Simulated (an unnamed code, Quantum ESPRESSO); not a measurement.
# 1T-PtSSe, 1 layer: the dipole at a withheld member of a series

How the rows were computed: Quantum ESPRESSO 7.5, PBE, GBRV ultrasoft. Cell and atoms are relaxed without a field with a D3(BJ) correction and then held. Sawtooth field with dipole correction, 17 Å of vacuum in the starting cell, Fermi-Dirac smearing of 0.002 Ry; bands along a path at each field. The series steps the field along the normal.

```tsv
field along the normal	dipole (e Å)
0 V/Å	−0.0462
0.05 V/Å	−0.0314
0.1 V/Å	−0.0167
0.2 V/Å	0.0129
0.3 V/Å	0.0425
```

One more run was made and is withheld. What is the dipole at 0.4 V/Å?

By hand: The rows at 0.2 V/Å and 0.3 V/Å give a slope of (0.0425 − (0.0129))/(0.3 − (0.2)) = 0.296, so a straight line gives 0.0721 e Å. A parabola through these and the row at 0.1 V/Å gives 0.0721 e Å.

What the calculation gave: 0.0722 e Å. The line misses by −0.0001 and the parabola by −0.0001 e Å. Both misses are under 5 % of the step from the nearer row.

**Limits.** Ions are held; semilocal gaps are too small; in strong fields empty levels can belong to the vacuum; one stacking. Members without a usable value, or on the other side of zero field or charge, are not listed.

Measured cost of this study's runs, whether or not they are used above (PBE, PtSeS, 3 atoms), all on 4 MPI ranks of Arm Neoverse N1, shared host:

| program | run | k-mesh | cutoff | runs | wall time |
| --- | --- | --- | --- | --- | --- |
| Quantum ESPRESSO's pw.x | SCF | 12×12×1 | 40 Ry | 11 | 92 s to 2 min each |
| Quantum ESPRESSO's pp.x | post-processing | – | – | 11 | 1.5 to 1.6 s each |
| Quantum ESPRESSO's pw.x | bands at fixed density | – | 40 Ry | 11 | 44 to 48 s each |

Each time is that of one step. Some steps read the files of earlier runs, which need not all be listed here.

[Logs are printed without paths, hosts, clocks, repeated set-up lines and the standing remarks that a program may print on its own settings, such as how far it seeks lower states.]
